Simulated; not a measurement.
# From LDA to G0W0: SrCl2 (fluorite (111) film, 3 layers), part 2 of 2

Aim: the quasiparticle gap of SrCl2 (fluorite (111) film, 3 layers), starting from LDA.

LDA, then G0W0 on it, plane waves, PAW. Known limits of the many-body steps: finite bands, screening cutoff and k mesh; no spin-orbit coupling in G0W0; screening cutoff under 40 eV in some runs.

So far. Step 3 (Bands along the symmetry lines): Over mesh and path the gap is 5.018 eV, from k = (0.500, 0.000, 0.000) to k = Γ. The least direct gap found is 5.295 eV, at k = Γ. The program's warnings for this run: xc potential rough in thin density.

### Step 4. The quasiparticle correction

G0W0 replaces the xc potential by a self-energy built once from the orbitals of the start. Levels are corrected in the window of bands that the input names, at points of the mesh.

This step: G0W0 on LDA, plane waves, PAW.

input.yaml

```yaml
crystal:
  lattice:
    - [4.9332718803, 0.0, 0.0]
    - [-2.4666359402, 4.2723387721, 0.0]
    - [0.0, 0.0, 42.2]
  atoms:
    - { symbol: Cl, position: [0.6666666667, 0.3333333333, 0.5685053322] }
    - { symbol: Sr, position: [0.0, 0.0, 0.5896066622] }
    - { symbol: Cl, position: [0.3333333333, 0.6666666667, 0.612664676] }
    - { symbol: Cl, position: [0.3333333333, 0.6666666667, 0.4785028451] }
    - { symbol: Sr, position: [0.6666666667, 0.3333333333, 0.5] }
    - { symbol: Cl, position: [0.0, 0.0, 0.5214971549] }
    - { symbol: Cl, position: [0.0, 0.0, 0.387335324] }
    - { symbol: Sr, position: [0.3333333333, 0.6666666667, 0.4103933378] }
    - { symbol: Cl, position: [0.6666666667, 0.3333333333, 0.4314946678] }
  periodic: [true, true, false]
kpoints:
  mp_grid: { grid: [3, 3, 1] }
hamiltonian:
  xc: lda
scf:
  occupations: { method: fixed }
  convergence: { dr2_threshold: 1.0e-10 }
gw:
  n_empty_bands: 1058
  ecut_chi: 65.0
  qp_bands: [v3, c3]
  qp_kpoints: band_edges
  screening: { model: contour_deformation }
```

Launch:

```bash
dft run input.yaml --threads 4 --pin off --max-ram 17510MiB --backend cpu --events-out ev --progress --plain --runs-dir out
```

Numbers of over 12 decimals in the logs are rounded to 6 here.

Log:

```text
[...]
Crystal: 9 atoms, lattice volume = 889.433 Å³
Basis set: ecut = 420 eV, 17391 PW (Γ)
Bands: 45, of which v1, the nominal top of the filled ones, is band 36 counted from 1 (35 counted from 0)
Symmetry: 12 space group operations
[...]
k-points: 3 of 9
[...]
SCF iter   1: F=—  HF=-16619.402456 eV  |F-HF|=—  |Δ(HF+E_count)|=         —  Δρ=3.27e-3  dr2=9.99e-2  ethr=1.77e-3  ⟨swp⟩=8.0  Hψ=799  notcnv=0  defer=25
[...]
SCF iter   9: F=-16619.374333 eV  HF=-16619.374333 eV  |F-HF|=7.28e-11  |Δ(HF+E_count)|=   1.10e-9  Δρ=9.45e-8  dr2=7.76e-11  ethr=1.00e-12  ⟨swp⟩=68.3  Hψ=1635  notcnv=0
SCF 1 converged in 9 iterations: F = -16619.374333 eV  dr2 = 7.76e-11
[...]
G₀W₀ screening: q 1/3
[... further progress lines ...]
[...]
SCF converged after 9 iterations
Free energy (F): -16619.374333 eV
[...]
Internal energy: -16619.374333 eV  (E = F + TS)
E sigma→0 (E₀):  -16619.374333 eV
Fermi energy:    -7.280629 eV
[...]
--- Band table (eV) ---
  k-point 0: bands = [... 32 lower, -7.5768, -7.5768, -7.4640, -7.4640, -2.1689, -1.7664 (-1.7664°), -1.2361 (-1.2361°), -1.2361 (-1.2361°), ... 5 higher]
  k-point 1: bands = [... 32 lower, -7.5476, -7.5352, -7.3806, -7.2806, -1.6106, -1.1592, -1.0199 (-1.0199°), -0.9063 (-0.9063°), ... 5 higher]
  k-point 2: bands = [... 32 lower, -7.4937, -7.4037, -7.3103, -7.3103, -1.3523, -1.3523, -0.8298, -0.6705, ... 5 higher]
  ° read free of the cell's end (the report's vacuum.weakly_bound_levels)
--- G₀W₀: contour deformation, 5 samples at zero and on the imaginary axis and 1 off it, 9 q-points, 1058 empty bands' worth ---
  eigenvalues of the whole cell's RPA ε∞ on this k-mesh (on a slab, of 1 + 4πα/V) = 1.1823, 1.5463, 1.5463; static W/v taken at q = 0 is 0.708900
  gw.qp_kpoints: band_edges: 3 of 3 stored k-points solved, in 1 pass; an edge of the gap read off the rows below is read off those points alone
    ik  band        ε_KS         Σx   Σc(E_QP)       V_xc       Z   E_QP_lin       E_QP  E_QP is
     0    34     -7.5768   -20.6952     2.5841   -16.5449  0.8004    -9.1743    -9.1430  root
     0    35     -7.4640   -20.9158     2.5941   -16.8193  0.8015    -8.9937    -8.9663  root
     0    36     -7.4640   -20.9158     2.5941   -16.8193  0.8015    -8.9937    -8.9663  root
     0    37     -2.1689    -4.2392    -2.8524    -8.3030  0.8692    -0.9454    -0.9575  root
     0    38     -1.7664    -3.6744    -2.4492    -7.2949  0.8766    -0.5834    -0.5951  root
     0    39     -1.2361    -5.7267    -3.6312   -11.1664  0.8454     0.6056     0.5724  root
     1    34     -7.5352   -20.7188     2.5866   -16.6423  0.8009    -9.0523    -9.0250  root
     1    35     -7.3806   -20.3956     2.6108   -16.1802  0.7983    -9.0202    -8.9852  root
     1    36     -7.2806   -20.7163     2.5933   -16.6014  0.8004    -8.8313    -8.8022  root
     1    37     -1.6106    -5.2361    -3.3909   -10.2273  0.8504     0.0138    -0.0104  root
     1    38     -1.1592    -5.4921    -3.3650   -10.5604  0.8481     0.5740     0.5440  root
     1    39     -1.0199    -3.9296    -2.6650    -7.9350  0.8688     0.3379     0.3206  root
     2    34     -7.4037   -20.9338     2.5715   -16.9366  0.8024    -8.8528    -8.8294  root
     2    35     -7.3103   -20.6464     2.5910   -16.5220  0.7994    -8.8738    -8.8436  root
     2    36     -7.3103   -20.6464     2.5910   -16.5220  0.7994    -8.8738    -8.8436  root
     2    37     -1.3523    -5.4981    -3.4108   -10.5146  0.8475     0.2786     0.2535  root
     2    38     -1.3523    -5.4981    -3.4108   -10.5146  0.8475     0.2786     0.2535  root
     2    39     -0.8298    -5.2903    -3.4182   -10.4600  0.8481     0.9554     0.9217  root
```

It took 8.7 min on 4 threads of Arm Neoverse V1, shared host; peak memory 10 GiB.

Numbers from this step:

- bands summed: 1094
- plane waves in the screening matrix: 1081
- q-points in the mesh: 9
- G0W0 gap over the corrected points: 7.845 eV
- k of the valence top: 0, 0.3333, 0
- k of the conduction bottom: 0, 0, 0
- starting gap on the mesh: 5.112 eV
- Z at the valence top: 0.8004
- Z at the conduction bottom: 0.8692
- least direct G0W0 gap over the corrected points: 8.009 eV

Over all 3 irreducible mesh points the G0W0 gap is 7.845 eV, from k = (0.000, 0.333, 0.000) to k = Γ. The LDA gap of this run on the mesh is 5.112 eV. The two states that bound the G0W0 gap lie that far apart at the start, so the correction of the gap is 7.845 − 5.112 = +2.733 eV. The start of this run differs from the step before in mesh (6×6×1 and 3×3×1).

Labels follow the order of the start: v1 is the top filled band, c1 the lowest empty one; levels that stay degenerate share a row, the window can cut a multiplet, doubted levels are not marked in this list, bands outside the window were not corrected, and the list may be a part of the corrected levels. Levels before and after the correction, in eV, zero at the valence-band top of each column:

```tsv
	conduction bottom	valence top
Kohn-Sham	5.11	0.00
G0W0	7.84	0.00
```

```tsv
	level	occupation	energy (eV)
Kohn-Sham	Γ v3	2	-0.296
Kohn-Sham	Γ v2-v1	2	-0.183
Kohn-Sham	Γ c1	0	5.112
Kohn-Sham	Γ c2	0	5.514
Kohn-Sham	Γ c3	0	6.045
Kohn-Sham	(0 0.333 0) v3	2	-0.255
Kohn-Sham	(0 0.333 0) v2	2	-0.100
Kohn-Sham	(0 0.333 0) v1	2	0.000
Kohn-Sham	(0 0.333 0) c1	0	5.670
Kohn-Sham	(0 0.333 0) c2	0	6.121
Kohn-Sham	(0 0.333 0) c3	0	6.261
G0W0	Γ v3	2	-0.341
G0W0	Γ v2-v1	2	-0.164
G0W0	Γ c1	0	7.845
G0W0	Γ c2	0	8.207
G0W0	Γ c3	0	9.375
G0W0	(0 0.333 0) v3	2	-0.223
G0W0	(0 0.333 0) v2	2	-0.183
G0W0	(0 0.333 0) v1	2	0.000
G0W0	(0 0.333 0) c1	0	8.792
G0W0	(0 0.333 0) c2	0	9.346
G0W0	(0 0.333 0) c3	0	9.123
```

The parts of the quasiparticle energy for the two states that bound the G0W0 gap, in eV on the run's own scale (QP = start + Σx + Σc − Vxc, with Σc at the quasiparticle energy):

```tsv
edge	k	band	start	Σx	Σc	Vxc	Z	QP
valence top	(0.000, 0.333, 0.000)	36	−7.281	−20.716	2.593	−16.601	0.800	−8.802
conduction bottom	Γ	37	−2.169	−4.239	−2.852	−8.303	0.869	−0.958
```

### Step 5. Spin-orbit coupling in LDA

This run has two-component orbitals with spin-orbit coupling.

This step: DFT, LDA with spin-orbit coupling, plane waves, PAW.

input.yaml, the sections that differ from step 4:

```yaml
kpoints:
  mp_grid: { grid: [6, 6, 1] }
  band_path:
    path: [[0.0, 0.0, 0.0], [0.5, 0.0, 0.0], [0.3333333333, 0.3333333333, 0.0]]
    npoints: 1
scf:
  occupations: { method: fixed }
  n_extra_bands: 14
magnetization:
  noncollinear: true
  spin_orbit: true
output:
  eigenvalues: true
  forces: true
  stress: true
# crystal, hamiltonian: as in step 4
# gw: removed
```

Log:

```text
[...]
non-collinear run that drives no moment, with spin-orbit: no starting moment large enough to seed its density (crystal.atoms[].spin), no starting occupations that ask for one, no magnetisation constraint and no magnetic field, so the semilocal B_xc is pinned to zero
Crystal: 9 atoms, lattice volume = 889.433 Å³
Basis set: ecut = 420 eV, 17391 PW (Γ)
Bands: 86, of which v1, the nominal top of the filled ones, is band 72 counted from 1 (71 counted from 0)
Symmetry: 12 space group operations + 12 with time reversal
[...]
k-points: 7 of 36
Projection manifold: j_resolved (fully-relativistic pseudo-atomic orbitals)
[...]
SCF iter   1: F=—  HF=-16622.370013 eV  |F-HF|=—  |Δ(HF+E_count)|=         —  Δρ=1.36e-2  dr2=3.70e0  dr2_m=0.00e0 (ungated)  ethr=3.10e-3  |M|=0.00e0 ∫|m|=0.00e0 μB  |m|>n=0.0e0 m-floor=0.0e0 τ_xc=0.0e0  β_m=0.30  ⟨swp⟩=16.1  Hψ=2036  notcnv=0  defer=80
[...]
spin=Noncollinear: Resta preconditioning applied to the charge; magnetization (m_x, m_y, m_z) channels mix plain (no charge-response kernel on spin).
SCF iter   2: F=—  HF=-16621.403482 eV  |F-HF|=—  |Δ(HF+E_count)|=   9.67e-1  Δρ=6.76e-3  dr2=8.88e-1  dr2_m=0.00e0 (ungated)  ethr=3.10e-3  |M|=0.00e0 ∫|m|=0.00e0 μB  |m|>n=0.0e0 m-floor=0.0e0 τ_xc=0.0e0  β_m=0.43  ⟨swp⟩=5.3  Hψ=616  notcnv=0  defer=70
[...]
site 7: m = (+0.0000, +0.0000, +0.0000) μB, |m| = 0.0000 μB  (R = 1.19 Å)
  site 8: m = (+0.0000, +0.0000, +0.0000) μB, |m| = 0.0000 μB  (R = 1.19 Å)
Free energy (F): -16621.195806 eV
[...]
Internal energy: -16621.195806 eV  (E = F + TS)
E sigma→0 (E₀):  -16621.195806 eV
Fermi energy:    -7.186372 eV
[...]
--- Forces (eV/Å), atoms counted from 1 ---
  atom   1  Cl    -0.00000000     0.00000000    -0.00315868
  atom   2  Sr    -0.00000000     0.00000000    -0.00016862
  atom   3  Cl     0.00000000     0.00000000    -0.00054856
  atom   4  Cl    -0.00000000     0.00000000    -0.00266729
  atom   5  Sr    -0.00000000    -0.00000000     0.00000000
  atom   6  Cl     0.00000000     0.00000000     0.00266729
  atom   7  Cl    -0.00000000    -0.00000000     0.00054856
  atom   8  Sr     0.00000000    -0.00000000     0.00016862
  atom   9  Cl     0.00000000    -0.00000000     0.00315868
  max |Σ_I F_I| component: 8.67e-18 eV/Å
--- 2D stress c σ (N/m, compression-positive) ---
       -3.474192      -0.000000      -0.000000
       -0.000000      -3.474192       0.000000
        0.000000       0.000000       0.000000
  P = ½ c Tr σ = -3.4742 N/m
--- Band table (eV; the first three rows and the last of 7) ---
  k-point 0: bands = [... 68 lower, -7.4843, -7.4843, -7.4146, -7.4146, -2.1693, -2.1693, -1.7670 (-1.7670°), -1.7670 (-1.7670°), ... 10 higher]
  k-point 1: bands = [... 68 lower, -7.4482, -7.4482, -7.4415, -7.4415, -1.7363 (-1.7363°), -1.7363 (-1.7363°), -1.5490 (-1.5490°), -1.5490 (-1.5490°), ... 10 higher]
  k-point 2: bands = [... 68 lower, -7.3767, -7.3767, -7.2791, -7.2791, -1.6109, -1.6109, -1.1603, -1.1603, ... 10 higher]
  k-point 6: bands = [... 68 lower, -7.3178, -7.3178, -7.2982, -7.2982, -1.3540, -1.3540, -1.3517, -1.3517, ... 10 higher]
  ° read free of the cell's end (the report's vacuum.weakly_bound_levels)
[key lines of the parts left out:]
SCF converged after 8 iterations
Magnetization: |M| = 0.0000 μB,  M = (+0.0000, +0.0000, +0.0000) μB
```

The job ended after 87 s (4 threads; peak memory 3.9 GiB).

This step gave:

```
gap                             : 5.017 eV
valence top at                  : M
conduction bottom at            : Γ
least direct gap                : 5.245 eV
cell height                     : 42.2 Å
thickness between outer atoms   : 9.509 Å
ionisation potential (top face) : 7.186 eV
electron affinity (top face)    : 2.169 eV
```

Over mesh and listed points the gap is 5.017 eV, from k = (0.500, 0.000, 0.000) to k = Γ. The least direct gap found is 5.245 eV, at k = Γ. LDA+SOC against LDA: 5.017 − 5.018 = −0.001 eV, with the same mesh, set of files (read in its fully relativistic form for the spin-orbit run) and cutoff, and both edges at the same k points. The spin-orbit run sees mesh and listed points alone, so its gap is an upper bound: the coupling can move an edge off these points, and the change over the zone, its sign included where it is small, is not known.

### Step 6. Side by side

Each gap is the least one over the points named; times are wall times on shared hosts, not benchmarks. A G0W0 time includes the run's own self-consistent start. Runs with listed points see these and the mesh alone, so an edge that moves elsewhere is missed. Rows marked * are further runs, not shown as steps, whose inputs differ from the G0W0 step on the same start in the columns given; solver thresholds can differ too.

```tsv
level	mesh	files, cutoff	bands summed, screening	points	gap (eV)	valence top	conduction bottom	least direct gap (eV)	time
LDA	6×6×1	soft_2 PAW, 420 eV	-	mesh and path	5.018	(0.500, 0.000, 0.000)	Γ	5.295	20 s
LDA+SOC	6×6×1	soft_2 PAW, 420 eV	-	mesh and listed points	5.017	(0.500, 0.000, 0.000)	Γ	5.245	87 s
G0W0@LDA*	3×3×1	soft_2 PAW, 420 eV	472, 36 eV	all 3 irreducible mesh points	7.696	(0.000, 0.333, 0.000)	Γ	7.853	1.7 min
G0W0@LDA	3×3×1	soft_2 PAW, 420 eV	1094, 65 eV	all 3 irreducible mesh points	7.845	(0.000, 0.333, 0.000)	Γ	8.009	8.7 min
```

### Step 7. Results

```json
{"LDA gap over mesh and path": "5.018 eV, from k = (0.500, 0.000, 0.000) to k = Γ", "G0W0@LDA gap over all 3 irreducible mesh points": "7.845 eV, from k = (0.000, 0.333, 0.000) to k = Γ", "LDA+SOC gap over mesh and listed points": "5.017 eV", "GW settings": "3×3×1 mesh, 1058 empty bands, screening to 65 eV", "known limits": "finite bands, screening cutoff and k mesh; no spin-orbit coupling in G0W0; screening cutoff under 40 eV in some runs"}
```

In words: Over all 3 irreducible mesh points the G0W0 gap is 7.845 eV, from k = (0.000, 0.333, 0.000) to k = Γ. The LDA gap of this run on the mesh is 5.112 eV. The two states that bound the G0W0 gap lie that far apart at the start, so the correction of the gap is 7.845 − 5.112 = +2.733 eV. The valence state moves by −8.802 − (−7.281) = −1.521 eV and the conduction state by −0.958 − (−2.169) = +1.211 eV, on the run's own scale; with 472 bands the edge states move by −1.318 and +1.267 eV, so the split between the edges depends on the bands and cutoff. Over mesh and path, LDA puts the valence top at k = (0.500, 0.000, 0.000), where no G0W0 correction was computed. The G0W0 gap over the whole zone is therefore not known from this run; at its settings it can only be equal to or under the 7.845 eV found, and no correction is carried over from another point. For the start itself the gap is 5.018 eV over mesh and path and 5.112 eV on the mesh of the G0W0 run, in runs that differ in mesh (6×6×1 and 3×3×1). From 472 bands and 36 eV to 1094 bands and 65 eV the gap moves by 7.845 − 7.696 = +0.149 eV; bands and screening cutoff rise together, so their parts are not told apart. Two runs can't test a law of convergence, so the limit is not known. LDA+SOC against LDA: 5.017 − 5.018 = −0.001 eV, with the same mesh, set of files (read in its fully relativistic form for the spin-orbit run) and cutoff, and both edges at the same k points. The spin-orbit run sees mesh and listed points alone, so its gap is an upper bound: the coupling can move an edge off these points, and the change over the zone, its sign included where it is small, is not known. What spin-orbit coupling does to the G0W0 levels was not computed, so no sum with the G0W0 gap is formed. The G0W0 runs are scalar-relativistic. No pair of G0W0 runs that differ in the mesh alone is shown (3×3×1 is a supercell whose nearest images lie 15 Å apart), so the error from the mesh is not known here. G0W0 is shown with one set of atomic data (soft_2 PAW), so the error from the files is not known here. A screening cutoff under 40 eV is crude: G0W0@LDA with 472 bands at 36 eV.

[Paths, hosts, dates, memory and timing lines, banners, echoed tables and standing remarks are left out of the program output.]

[Logs are printed without paths, hosts, clocks, repeated set-up lines and the standing remarks that a program may print on its own settings, such as how far it seeks lower states.]

[Runs of the session that timed out or met a known fault of the program may be left out.]

[Cells called generated may have been cut or substituted from an entry of the Crystallography Open Database or the Materials Project.]

[Hosts, paths, dates, database ids (printed as entryN), source tags and the programs' standing remarks are cut or masked in the printed files.]
